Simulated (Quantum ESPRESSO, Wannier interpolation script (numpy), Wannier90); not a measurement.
# Berry curvature and Hall response of 1T CrFI monolayer, part 2 of 3

How large a transverse current does the Berry curvature of 1T CrFI monolayer drive, and how does it follow the filling?

Quantum ESPRESSO and Wannier90; PBE, plane waves, spinors with spin–orbit coupling; Wannier interpolation.

So far. Step 3 (Relaxation): Over 13 geometries the lattice constant goes from 3.601 to 3.701 Å and the thickness between the outer atoms from 2.66 to 2.57 Å; the total force ends at 0.0091 eV/Å. Step 4 (The state with spin–orbit coupling): The run ends ferromagnetic, in the typed pattern.

### 8. Wannier90

Level of this step: PBE plane-wave DFT on spinors with spin-orbit coupling, PseudoDojo norm-conserving fully relativistic potentials; Wannier functions (Wannier90).

The subspace is chosen for smoothness across the zone with the frozen states kept; with no localisation steps the functions are the projections of the trial orbitals on that subspace.

File w.win:

```
num_wann = 28
num_bands = 94
exclude_bands = 1-8
dis_win_max = 18.76
dis_froz_max = 2.83
dis_num_iter = 100
dis_conv_tol = 1e-7
dis_mix_ratio = 0.8
num_iter = 0
conv_tol = 1e-6
conv_window = 4
num_print_cycles = 50
guiding_centres = true
spinors = true
spn_formatted = true
write_u_matrices = true
begin projections
f=-0.000000,-0.000000,0.521289:s;d
f=0.333333,0.666667,0.570322:s;p
f=0.666667,0.333333,0.408389:s;p
end projections
begin unit_cell_cart
ang
 3.70147903 0.00000000 0.00000000
 -1.85073951 3.20557487 0.00000000
 0.00000000 0.00000000 15.87000000
end unit_cell_cart
begin atoms_frac
Cr -0.00000000 -0.00000000 0.52128903
F 0.33333333 0.66666667 0.57032208
I 0.66666667 0.33333333 0.40838888
end atoms_frac
mp_grid = 4 4 1
begin kpoints
 0.0000000000 0.0000000000 0.0000000000
 0.0000000000 0.2500000000 0.0000000000
 0.0000000000 0.5000000000 0.0000000000
 ... (the rest of the uniform mesh)
end kpoints
```

Command:

```sh
$ OMP_NUM_THREADS=1 mpirun -n 4 wannier90.x w > wannier90.out
```

Output:

```text
[excerpt: banners, tables of k-points and intermediate centres left out]
                                    SYSTEM
                                    ------
                              Lattice Vectors (Ang)
                    a_1     3.701479   0.000000   0.000000
                    a_2    -1.850740   3.205575   0.000000
                    a_3     0.000000   0.000000  15.870000
                   Unit Cell Volume:     188.30339  (Ang^3)
                        Reciprocal-Space Vectors (Ang^-1)
                    b_1     1.697480   0.980040  -0.000000
                    b_2     0.000000   1.960081   0.000000
                    b_3     0.000000  -0.000000   0.395916
 *----------------------------------------------------------------------------*
 |   Site       Fractional Coordinate          Cartesian Coordinate (Ang)     |
 +----------------------------------------------------------------------------+
 | cr   1   0.00000   0.00000   0.52129   |    0.00000   0.00000   8.27286    |
 | f    1   0.33333   0.66667   0.57032   |   -0.00000   2.13705   9.05101    |
 | i    1   0.66667   0.33333   0.40839   |    1.85074   1.06852   6.48113    |
 *----------------------------------------------------------------------------*
                                ------------
                                K-POINT GRID
                                ------------
             Grid size =  4 x  4 x  1      Total points =   16
 *---------------------------------- MAIN ------------------------------------*
 |  Number of Wannier Functions               :                28             |
 |  Number of Objective Wannier Functions     :                28             |
[... cut ...]
 | Iter  Delta Spread     RMS Gradient      Spread (Ang^2)  |<-- CONV
 +--------------------------------------------------------------------+<-- CONV
 Initial State
      0     0.358E+02     0.0000000000       35.7742208028  <-- CONV
 Final State
  WF centre and spread    1  (  0.000003, -0.000002,  9.143954 )     3.15973708
  WF centre and spread    2  (  0.000002, -0.000001,  9.321074 )     2.40265104
  WF centre and spread    3  ( -0.000000,  0.000000,  8.249799 )     0.72441630
  WF centre and spread    4  ( -0.000000,  0.000000,  8.135129 )     1.37148674
  WF centre and spread    5  (  0.000000,  0.006737,  8.240045 )     0.72213563
  WF centre and spread    6  (  0.000000,  0.021826,  8.199916 )     1.24067485
  WF centre and spread    7  (  0.000000, -0.006819,  8.240045 )     0.72213546
  WF centre and spread    8  ( -0.000000, -0.022161,  8.199919 )     1.24069758
  WF centre and spread    9  ( -0.000000, -0.024436,  8.253409 )     0.71116935
  WF centre and spread   10  ( -0.000000, -0.017887,  8.203603 )     1.17923983
  WF centre and spread   11  (  0.000000,  0.024427,  8.253409 )     0.71116955
  WF centre and spread   12  ( -0.000000,  0.017848,  8.203603 )     1.17922610
  WF centre and spread   13  ( -0.000017,  2.137060,  9.046780 )     0.48670129
  WF centre and spread   14  ( -0.000017,  2.137060,  9.049855 )     0.46404359
  WF centre and spread   15  ( -0.000000,  2.137050,  9.038944 )     0.60793303
  WF centre and spread   16  ( -0.000001,  2.137050,  9.040915 )     0.60665015
  WF centre and spread   17  (  0.000014,  2.145387,  9.025642 )     0.59986162
  WF centre and spread   18  (  0.000013,  2.141722,  9.029267 )     0.57219606
  WF centre and spread   19  ( -0.000000,  2.128574,  9.025642 )     0.59986445
  WF centre and spread   20  ( -0.000001,  2.132301,  9.029267 )     0.57219520
  WF centre and spread   21  (  1.850757,  1.068515,  6.496373 )     1.33752571
  WF centre and spread   22  (  1.850757,  1.068515,  6.498112 )     1.36284345
  WF centre and spread   23  (  1.850739,  1.068525,  6.474065 )     2.40882295
  WF centre and spread   24  (  1.850740,  1.068525,  6.517047 )     2.31176833
  WF centre and spread   25  (  1.850721,  1.026758,  6.573677 )     2.15231369
  WF centre and spread   26  (  1.850722,  1.047302,  6.524850 )     2.08716736
  WF centre and spread   27  (  1.850740,  1.113180,  6.573676 )     2.15240193
  WF centre and spread   28  (  1.850740,  1.091072,  6.524850 )     2.08719254
  Sum of centres and spreads ( 14.805913, 25.648126,225.112866 )    35.77422084
         Spreads (Ang^2)       Omega I      =    25.773483286
        ================       Omega D      =     0.048999414
                               Omega OD     =     9.951738103
    Final Spread (Ang^2)       Omega Total  =    35.774220803
 Writing checkpoint file w.chk... done
 *---------------------------------------------------------------------------*
 |                               PLOTTING                                    |
 *---------------------------------------------------------------------------*
 All done: wannier90 exiting
```

Read from the output:

| Item | Value |
| --- | --- |
| gauge-invariant spread | 25.77 Å² |
| diagonal spread | 0.04900 Å² |
| off-diagonal spread | 9.952 Å² |
| total spread | 35.77 Å² |

### 9. Check of the interpolation

Before any sum the model is held against the path.

File w.win:

```
(the same file with)
geninterp = true
```

Command:

```sh
$ OMP_NUM_THREADS=1 postw90.x w > geninterp.out
```

Output:

```text
[excerpt: banners, tables of k-points and intermediate centres left out]
                                    SYSTEM
                                    ------
                              Lattice Vectors (Ang)
                    a_1     3.701479   0.000000   0.000000
                    a_2    -1.850740   3.205575   0.000000
                    a_3     0.000000   0.000000  15.870000
                   Unit Cell Volume:     188.30339  (Ang^3)
                        Reciprocal-Space Vectors (Ang^-1)
                    b_1     1.697480   0.980040  -0.000000
                    b_2     0.000000   1.960081   0.000000
                    b_3     0.000000  -0.000000   0.395916
 *----------------------------------------------------------------------------*
 |   Site       Fractional Coordinate          Cartesian Coordinate (Ang)     |
 +----------------------------------------------------------------------------+
 | cr   1   0.00000   0.00000   0.52129   |    0.00000   0.00000   8.27286    |
 | f    1   0.33333   0.66667   0.57032   |   -0.00000   2.13705   9.05101    |
 | i    1   0.66667   0.33333   0.40839   |    1.85074   1.06852   6.48113    |
 *----------------------------------------------------------------------------*
 *-------------------------------- POSTW90 -----------------------------------*
 |  Number of Wannier Functions               :                28             |
 |  Number of electrons per state             :                 1             |
 |  Scissor shift applied to conduction bands :             0.000             |
 |  Number of valence bands                   :       not defined             |
 |  Fermi energy (eV)                         :             0.000             |
 |  Output verbosity (1=low, 5=high)          :                 1             |
[... cut ...]
 *----------------------------------------------------------------------------*
 *----------------------------------------------------------------------------*
 *------------------------Generic Band Interpolation--------------------------*
 |  Compute Properties at given k-points      :                 T             |
 |  Calculate band gradients                  :                 F             |
 |  Write data into a single file             :                 T             |
 *----------------------------------------------------------------------------*
 *---------------------------------- K-MESH ----------------------------------*
 +----------------------------------------------------------------------------+
 |                    Distance to Nearest-Neighbour Shells                    |
 |                    ------------------------------------                    |
 |          Shell             Distance (Ang^-1)          Multiplicity         |
 |          -----             -----------------          ------------         |
 +----------------------------------------------------------------------------+
 | The b-vectors are chosen automatically                                     |
 | The following shells are used:                       1,  2                 |
 +----------------------------------------------------------------------------+
 |                        Shell   # Nearest-Neighbours                        |
 |                        -----   --------------------                        |
 |                          1               2                                 |
 |                          2               6                                 |
 +----------------------------------------------------------------------------+
 | Completeness relation is fully satisfied [Eq. (B1), PRB 56, 12847 (1997)]  |
 +----------------------------------------------------------------------------+
 |                  b_k Vectors (Ang^-1) and Weights (Ang^2)                  |
 |                  ----------------------------------------                  |
 |            No.         b_k(x)      b_k(y)      b_k(z)        w_b           |
 |            ---        --------------------------------     --------        |
 +----------------------------------------------------------------------------+
 |                           b_k Directions (Ang^-1)                          |
 |                           -----------------------                          |
 |            No.           x           y           z                         |
 |            ---        --------------------------------                     |
 +----------------------------------------------------------------------------+
 Reading restart information from file w.chk :
 written on   at 03:10:31 ... done
 *---------------------------------------------------------------------------*
 |                      Generic Band Interpolation routines                  |
 *---------------------------------------------------------------------------*
 |                                All done.                                  |
 *---------------------------------------------------------------------------*
 *===========================================================================*
 *===========================================================================*
 All done: postw90 exiting
```

Wannier model against the run's bands. Electronic bands along the path, in eV, zero at the Fermi level; # counts the bands kept:

| point | #12 | #13 | #14 | #15 | #16 | #17 | #18 | #19 |
| --- | --- | --- | --- | --- | --- | --- | --- | --- |
| Γ | -1.48 | -1.36 | -1.11 | 0.37 | 0.74 | 1.46 | 1.99 | 2.22 |
| halfway | -1.51 | -1.17 | -1.10 | -0.32 | 0.30 | 1.95 | 2.33 | 2.62 |
| M | -1.51 | -1.21 | -1.13 | -0.02 | 0.20 | 1.77 | 2.62 | 2.87 |
| halfway | -1.48 | -1.21 | -1.06 | -0.37 | 0.27 | 2.04 | 2.44 | 2.73 |
| K | -1.47 | -1.18 | -1.01 | -0.72 | 0.45 | 2.24 | 2.32 | 2.63 |
| halfway | -1.49 | -1.16 | -1.09 | -0.18 | -0.04 | 2.10 | 2.44 | 2.52 |
| Γ | -1.48 | -1.36 | -1.11 | 0.37 | 0.74 | 1.46 | 1.99 | 2.22 |

The same for DFT:

| point | #12 | #13 | #14 | #15 | #16 | #17 | #18 | #19 |
| --- | --- | --- | --- | --- | --- | --- | --- | --- |
| Γ | -1.48 | -1.36 | -1.11 | 0.37 | 0.74 | 1.46 | 1.99 | 2.22 |
| M | -1.51 | -1.21 | -1.13 | -0.02 | 0.20 | 1.77 | 2.62 | 2.87 |
| K | -1.47 | -1.19 | -1.01 | -0.66 | 0.43 | 2.20 | 2.37 | 2.60 |
| Γ | -1.48 | -1.36 | -1.11 | 0.37 | 0.74 | 1.46 | 1.99 | 2.22 |

This step gave:

| Item | Value |
| --- | --- |
| miss along the path near the Fermi energy, r.m.s. | 0.0156 eV |
| miss along the path near the Fermi energy, largest | 0.0562 eV |

### 10. Hall conductivity by postw90

postw90 sums the same curvature point by point at zero temperature, here on a coarse mesh as a check of size and sign.

File w.win:

```
(the same file with)
berry = true
berry_task = ahc
berry_kmesh = 48 48 1
berry_curv_adpt_kmesh = 3
berry_curv_adpt_kmesh_thresh = 100
fermi_energy_min = -1.1696
fermi_energy_max = 0.8304
fermi_energy_step = 0.1
```

Command:

```sh
$ OMP_NUM_THREADS=1 mpirun -n 4 postw90.x w > ahc.out
```

Output:

```text
[excerpt: banners, tables of k-points and intermediate centres left out]
                                    SYSTEM
                                    ------
                              Lattice Vectors (Ang)
                    a_1     3.701479   0.000000   0.000000
                    a_2    -1.850740   3.205575   0.000000
                    a_3     0.000000   0.000000  15.870000
                   Unit Cell Volume:     188.30339  (Ang^3)
                        Reciprocal-Space Vectors (Ang^-1)
                    b_1     1.697480   0.980040  -0.000000
                    b_2     0.000000   1.960081   0.000000
                    b_3     0.000000  -0.000000   0.395916
 *----------------------------------------------------------------------------*
 |   Site       Fractional Coordinate          Cartesian Coordinate (Ang)     |
 +----------------------------------------------------------------------------+
 | cr   1   0.00000   0.00000   0.52129   |    0.00000   0.00000   8.27286    |
 | f    1   0.33333   0.66667   0.57032   |   -0.00000   2.13705   9.05101    |
 | i    1   0.66667   0.33333   0.40839   |    1.85074   1.06852   6.48113    |
 *----------------------------------------------------------------------------*
 *-------------------------------- POSTW90 -----------------------------------*
 |  Number of Wannier Functions               :                28             |
 |  Number of electrons per state             :                 1             |
 |  Scissor shift applied to conduction bands :             0.000             |
 |  Number of valence bands                   :       not defined             |
 |  Fermi energy     :      21 steps from   -1.170 to    0.830 eV             |
 |  Output verbosity (1=low, 5=high)          :                 1             |
[... cut ...]
 ==========    -0.0290     0.3001   282.4762
 Fermi energy (ev):   -0.1696
  Points triggering refinement:    0( 0.00%)
 AHC (S/cm)       x          y          z
 ==========     0.0630     0.3837    29.0377
 Fermi energy (ev):   -0.0696
  Points triggering refinement:    0( 0.00%)
 AHC (S/cm)       x          y          z
 ==========     0.0881     0.4692   -45.9430
 Fermi energy (ev):    0.0304
  Points triggering refinement:    0( 0.00%)
 AHC (S/cm)       x          y          z
 ==========     0.0430     0.4017  -120.3422
 Fermi energy (ev):    0.1304
  Points triggering refinement:    0( 0.00%)
 AHC (S/cm)       x          y          z
 ==========    -0.0281    -0.0039  -144.3437
 Fermi energy (ev):    0.2304
  Points triggering refinement:    0( 0.00%)
 AHC (S/cm)       x          y          z
 ==========    -0.0783    -0.5397  -116.1600
 Fermi energy (ev):    0.3304
  Points triggering refinement:    0( 0.00%)
 AHC (S/cm)       x          y          z
 ==========     0.0205    -0.3744   -58.9635
 Fermi energy (ev):    0.4304
  Points triggering refinement:    0( 0.00%)
 AHC (S/cm)       x          y          z
 ==========    -0.0660    -0.2513   -17.5821
 Fermi energy (ev):    0.5304
  Points triggering refinement:    0( 0.00%)
 AHC (S/cm)       x          y          z
 ==========     0.0017    -0.0649    -0.8667
 Fermi energy (ev):    0.6304
  Points triggering refinement:    0( 0.00%)
 AHC (S/cm)       x          y          z
 ==========     0.0000    -0.0000     0.0000
 Fermi energy (ev):    0.7304
  Points triggering refinement:    0( 0.00%)
 AHC (S/cm)       x          y          z
 ==========     0.0000    -0.0000     0.0000
 Fermi energy (ev):    0.8304
  Points triggering refinement:    0( 0.00%)
 AHC (S/cm)       x          y          z
 ==========     0.0000    -0.0000     0.0000
 *===========================================================================*
 *===========================================================================*
 All done: postw90 exiting
```

T = 0 K, mesh [48, 48, 1]. Anomalous Hall conductivity, xy against shift of the Fermi energy, zero at the Fermi energy typed for the model:

| shift of the Fermi energy (eV) | anomalous Hall conductivity, xy (e²/h) |
| --- | --- |
| -1.000 | 0.002 |
| -0.900 | 0 |
| -0.800 | 0 |
| -0.700 | 0.005 |
| -0.600 | 0.015 |
| -0.500 | 0.02 |
| -0.400 | 0.028 |
| -0.300 | 0.042 |
| -0.200 | 0.791 |
| -0.100 | 1.16 |
| 0.000 | 0.119 |
| 0.100 | -0.188 |
| 0.200 | -0.493 |
| 0.300 | -0.591 |
| 0.400 | -0.476 |
| 0.500 | -0.242 |
| 0.600 | -0.072 |
| 0.700 | -0.004 |
| 0.800 | 0 |
| 0.900 | 0 |
| 1.000 | 0 |

The scan is centred on the Fermi energy typed for the model. At zero temperature and on this coarse mesh it is a rough check: at zero shift it gives 0.119 against 0.191 from the script's dense sum, whose Fermi energy is moved by +21 meV.

(Continued in part 3 of 3.)

[Logs and program files are shortened in this print: banners, set-up blocks, solver, clock and traceback lines can be left out without a mark of their own.]

[Logs are printed without paths, hosts, clocks, repeated set-up lines and the standing remarks that a program may print on its own settings, such as how far it seeks lower states.]

[Hosts, paths, dates, database ids (printed as entryN), source tags and the programs' standing remarks are cut or masked in the printed files.]

[Where a cell is said to come from a database of computed structures, the database is the Materials Project.]

[Lattice constants of own cells that a recipe calls measured were typed without a cited source.]

[This study's Quantum ESPRESSO runs used version 7.5.]
